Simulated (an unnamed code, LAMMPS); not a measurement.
## Finding the fault: ionic liquid ethylammonium dicyanamide with water on AlN(10-10) at 350 K (182 atoms)

Program: the unnamed code. The cell: 68 N, 48 Al, 20 C, 44 H and 2 O.

input.yaml reads:

```yaml
crystal:
  lattice:
    - [9.336, 0.0, 0.0]
    - [0.0, 9.964, 0.0]
    - [0.0, 0.0, 21.77656]
  atoms:
    - { symbol: Xx, position: [0.18333, 0.05997, 0.16501] }
    - { symbol: Al, position: [0.18333, 0.25, 0.16501] }
    - { symbol: Al, position: [0.18333, 0.0, 0.0] }
    - { symbol: "N", position: [0.18333, 0.30997, 0.0] }
    - { symbol: "N", position: [0.01667, 0.05997, 0.04126] }
    - { symbol: Al, position: [0.01667, 0.25, 0.04126] }
    - { symbol: Al, position: [0.01667, 0.0, 0.12376] }
    - { symbol: "N", position: [0.01667, 0.30997, 0.12376] }
    - { symbol: "N", position: [0.18333, 0.05997, 0.41254] }
    - { symbol: Al, position: [0.18333, 0.25, 0.41254] }
    - { symbol: Al, position: [0.18333, 0.0, 0.24752] }
    - { symbol: "N", position: [0.18333, 0.30997, 0.24752] }
    - { symbol: "N", position: [0.01667, 0.05997, 0.28877] }
    - { symbol: Al, position: [0.01667, 0.25, 0.28877] }
    - { symbol: Al, position: [0.01667, 0.0, 0.37128] }
    - { symbol: "N", position: [0.01667, 0.30997, 0.37128] }
    - { symbol: "N", position: [0.18333, 0.55997, 0.16501] }
    - { symbol: Al, position: [0.18333, 0.75, 0.16501] }
    [... 158 atom lines left out ...]
    - { symbol: O, position: [0.04185, 0.90822, 0.8733] }
    - { symbol: H, position: [0.0008, 0.89644, 0.83124] }
    - { symbol: H, position: [0.00048, 0.8391, 0.90148] }
    - { symbol: O, position: [0.60723, 0.82773, 0.87248] }
    - { symbol: H, position: [0.6068, 0.79008, 0.91504] }
    - { symbol: H, position: [0.70455, 0.8163, 0.85403] }
kpoints:
  mp_grid: { grid: [1, 1, 1] }
hamiltonian:
  xc: pbe
  dispersion: d3bj
scf:
  occupations: { method: fixed }
  max_iter: 100
output:
  forces: true
```

Launch:

```console
$ dft run input.yaml --threads 8 --pin off --max-ram 15872MiB --backend cpu --events-out ev --progress --plain --runs-dir out
```

Log:

```text
Error: YAML parse error: error: line 7 column 17: `Xx` is not an element symbol (H … Og, case-exact)
 --> <input>:7:17
  |
5 |     - [0.0, 0.0, 21.77656]
6 |   atoms:
7 |     - { symbol: Xx, position: [0.18333, 0.05997, 0.16501] }
  |                 ^ `Xx` is not an element symbol (H … Og, case-exact)
8 |     - { symbol: Al, position: [0.18333, 0.25, 0.16501] }
9 |     - { symbol: Al, position: [0.18333, 0.0, 0.0] }
  |
```

Run time: 0.02 s. Hardware: 8 threads of Intel Xeon at 2.80GHz (Skylake/Cascade Lake), shared host; peak memory 0.026 GiB.

Q: Name the fault and the fix.

An unknown element: crystal.atoms[0].symbol = "Xx".

The fix is to type the element's symbol rightly.

The program refused it before any cycle.

[Logs are printed without paths, hosts, clocks, repeated set-up lines and the standing remarks that a program may print on its own settings, such as how far it seeks lower states.]

[Hosts, paths, dates, database ids (printed as entryN), source tags and the programs' standing remarks are cut or masked in the printed files.]
